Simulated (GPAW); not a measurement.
# ZrS2 (2H monolayer): changed settings of a GW run in GPAW

Aim: change inputs of a GW run on ZrS2 (2H monolayer) and see what moves.

Program: GPAW 26.7.0. Level of theory: LDA and many-body steps on it, plane waves. Results are calculated unless marked as measured.

### Step 1. The structure

The cell holds 3 atoms: 1 Zr and 2 S. Cell: a = 3.487 Å, b = 3.487 Å, c = 14.600 Å, α = 90.0°, β = 90.0°, γ = 120.0°. Vacuum lies along c.

Coordinates:

```xyz
3
Lattice="3.4868 0.0000 0.0000 -1.7434 3.0197 0.0000 0.0000 0.0000 14.6000" Properties=species:S:1:pos:R:3
Zr    0.0000    2.0131    7.3000
S     1.7434    1.0066    8.8601
S     1.7434    1.0066    5.7399
```

The structure was relaxed with LDA. The runs that relaxed it are not among those shown.

### Step 2. Base

This step: GPAW 26.7.0; G0W0 on LDA, plane waves, PAW.

Now the one-shot GW correction: screening in the RPA, then the self-energy of the levels asked for.

run.py

```python
import json
import numpy as np
from gpaw.mpi import world
from gpaw.response.g0w0 import G0W0

gw = G0W0('full.gpw',
    filename='gw',
    kpts=[0, 2, 6, 12],
    bands=(10, 14),
    ecut=24,
    nbands=41,
    truncation='2D',
    integrate_gamma='sphere',
    q0_correction=True,
    frequencies={'type': 'nonlinear', 'domega0': 0.15, 'omega2': 15.0},
    eta=0.1,
    nblocksmax=True)
gw.calculate()
res = {mode: {k: v for k, v in r.items() if k != 'sigma_eskwn'}
       for mode, r in gw.all_results.items()}

if world.rank == 0:
    with open('result.json', 'w') as f:
        json.dump(res, f, default=lambda x: x.tolist())
```

On the command line:

```console
$ mpirun -n 8 gpaw python run.py
```

Numbers of over 12 decimals in the logs are rounded to 6 here.

Output:

```text
Using integrator: PointIntegrator
NonLinearFrequencyDescriptor(from 0.000 to 71.162 eV, 161 points)
Nonperiodic BCs:  [False False  True]
Using integrator: PointIntegrator
NonLinearFrequencyDescriptor(from 0.000 to 71.162 eV, 161 points)
Nonperiodic BCs:  [False False  True]
Applying analytical 2D correction to W:
    Evaluating Gamma point contribution to W on a 13x13x1 grid
  ___  _ _ _
 |   || | | |
 | | || | | |
 |__ ||_____|
 |___|

BZ k-points: Symmetries present (total): 12

  [... matrices ...]
144 k-points: 12 x 12 x 1 Monkhorst-Pack grid + [1/24,1/24,0.000000]
19 k-points in the irreducible part of the Brillouin zone
       k-points in crystal coordinates                weights
   0:    -0.00000000   -0.00000000    0.00000000          1/144
   1:     0.08333333   -0.00000000    0.00000000          6/144
   2:     0.16666667   -0.08333333    0.00000000          6/144
   3:     0.16666667   -0.00000000    0.00000000          6/144
   4:     0.25000000   -0.08333333    0.00000000         12/144
   5:     0.25000000   -0.00000000    0.00000000          6/144
   6:     0.33333333   -0.16666667    0.00000000          6/144
   7:     0.33333333   -0.08333333    0.00000000         12/144
   8:     0.33333333   -0.00000000    0.00000000          6/144
   9:     0.33333333    0.33333333    0.00000000          2/144
          ...
  18:     0.50000000    0.50000000    0.00000000          3/144

Distributing spins, k-points and bands (1 x 4 x 4) over 2 processes
Number of blocks: 4

Quasi particle states:
k-points (IBZ indices): [0, 2, 6, 12]
Band range: (10, 14)
  [... matrices ...]
Computational parameters:
Plane wave cut-off: 24 eV
Number of bands: 41
Coulomb cutoff: 2D
Broadening: 0.1 eV

fxc modes: GW
Kernel: RPA
Using full-frequency real axis integration
Summing all q:

Calculating screened Coulomb potential
2D Coulomb truncation
NonLinearFrequencyDescriptor(from 0.000 to 71.162 eV, 161 points)
Removing empty qpoint cache files...

Calculating chi0 body with:
    Ground state adapter containing:
    Number of spins: 1
    Number of kpoints: 144
    Number of irreducible kpoints: 19
    Number of completely occupied states: 12
    Number of partially occupied states: 12
    Occupied states memory: 4.271484375 M / cpu

    Linear response parametrization:
    q_c: [-2.0816681711721685e-17, -2.0816681711721685e-17, 0.0]
    Number of frequency points: 161
    Planewave cutoff: 24.0
    Number of bands: 41
    Number of planewaves: 53
    Broadening (eta): 0.1
    comm.size: 8
    kncomm.size: 2
    blockcomm.size: 4

    Memory estimate of potentially large arrays:
        chi0_wGG: 1.725193 M / cpu
Integrating chi0 body.

Symmetries of q_c:
    Direct symmetries (Uq -> q): 12
    Indirect symmetries (TUq -> q): 12
In total 24 allowed symmetries.

  [... matrices ...]
19 groups of equivalent kpoints. 86.805556% reduction.

Integral kind: spectral function
Integrating chi0 head and wings.

Symmetries of q_c:
    Direct symmetries (Uq -> q): 12
    Indirect symmetries (TUq -> q): 12
In total 24 allowed symmetries.

  [... matrices ...]
19 groups of equivalent kpoints. 86.805556% reduction.

Integral kind: spectral function wings

Calculating chi0 body with:
    Ground state adapter containing:
    Number of spins: 1
    Number of kpoints: 144
    Number of irreducible kpoints: 19
    Number of completely occupied states: 12
    Number of partially occupied states: 12
[... the further q-points ...]

Results:
f:      Occupation numbers
eps:     KS-eigenvalues [eV]
vxc:     KS vxc [eV]
exx:     Exact exchange [eV]
sigma:   Self-energies [eV]
dsigma:  Self-energy derivatives
Z:       Renormalization factors
qp:      QP-energies [eV]

k-point 0 (0): (-0.000, -0.000, 0.000)                GW
band       f     eps     vxc     exx   sigma  dsigma       Z      qp
                                                                   GW
  10   1.000  -2.473 -16.399 -18.322   2.418  -0.370   0.730  -2.112
  11   1.000  -2.346 -14.274 -16.993   2.621  -0.398   0.715  -2.416
  12   0.000   0.413 -15.375  -9.670  -3.222  -0.419   0.705   2.162
  13   0.000   2.008 -16.852 -11.565  -2.534  -0.338   0.747   4.066

k-point 1 (2): (0.167, -0.083, 0.000)                GW
band       f     eps     vxc     exx   sigma  dsigma       Z      qp
                                                                   GW
  10   1.000  -2.895 -16.038 -18.192   2.585  -0.399   0.715  -2.587
  11   1.000  -1.961 -15.220 -17.671   2.526  -0.367   0.731  -1.906
[...]
k-point 2 (6): (0.333, -0.167, 0.000)                GW
band       f     eps     vxc     exx   sigma  dsigma       Z      qp
                                                                   GW
[...]
k-point 3 (12): (0.417, -0.000, 0.000)                GW
band       f     eps     vxc     exx   sigma  dsigma       Z      qp
                                                                   GW
[...]
11   1.000  -2.328 -15.312 -17.950   2.726  -0.403   0.713  -2.266
  12   0.000  -1.061 -14.233  -9.616  -2.463  -0.329   0.752   0.560
  13   0.000   2.256 -18.283 -11.426  -3.730  -0.422   0.703   4.455
```

Wall time 91 s (8 MPI ranks of Arm Neoverse V1, shared host); peak memory 3.8 GiB; 12 min of CPU time.

This step gave:

| Item | Value |
| --- | --- |
| G0W0 gap on the mesh | 2.462 eV |
| least direct G0W0 gap on the computed points | 2.825 eV |
| Z at the valence top | 0.7261 |
| Z at the conduction bottom | 0.7524 |
| starting gap on the mesh | 0.9006 eV |
| k of the valence top | 0.3333, -0.1667, 0 |
| k of the conduction bottom | 0.4167, 0, 0 |

The gap on the mesh goes from 0.90 eV to 2.46 eV, a correction of +1.56 eV.

### Step 3. Response cutoff of 2 eV

Changes to run.py since step 2:

```diff
@@ -9,4 +9,4 @@
     bands=(10, 14),
-    ecut=24,
-    nbands=41,
+    ecut=2,
+    nbands=32,
     truncation='2D',
```

On the command line:

```console
$ mpirun -n 8 gpaw python run.py
```

Output:

```text

--- the script ended with ---
AssertionError
```

The job ended after 13 s (8 MPI ranks; peak memory 1.6 GiB).

The run stopped with an error after 13 s.

The fault put into this input: response cutoff of 2 eV.

### Step 4. Side by side

Times are wall times on 8 MPI ranks of Arm Neoverse V1, shared host, good to a factor of about two.

```
 run     mesh  bands  screening cutoff (eV)  DFT gap (eV)  gap on the mesh (eV)  direct (eV)  time
base  12×12×1     41                     24         0.901                 2.462        2.825  91 s
```

### Step 5. Results

- base: 2.462 eV
- known limits: not at the basis limit; no spin-orbit coupling

Bands and cutoff are finite, so the gap is not at the basis limit. The miss can reach some tenths of an eV and take either sign; the mesh is an error of its own. These stock PAW sets were not made for GW. A denser mesh or path gives a starting gap of 0.83 eV: the GW mesh misses a band edge, so its gaps are not the fundamental one. Mesh or cutoff lie under what a gap needs, so these runs test behaviour and cost; their gaps are not to be quoted. The many-body steps are scalar-relativistic: spin-orbit coupling is not in them.

[Paths, hosts, dates, memory and timing lines, banners, echoed tables and standing remarks are left out of the program output.]

[Logs are printed without paths, hosts, clocks, repeated set-up lines and the standing remarks that a program may print on its own settings, such as how far it seeks lower states.]

[Runs of the session that timed out or met a known fault of the program may be left out.]

[Hosts, paths, dates, database ids (printed as entryN), source tags and the programs' standing remarks are cut or masked in the printed files.]
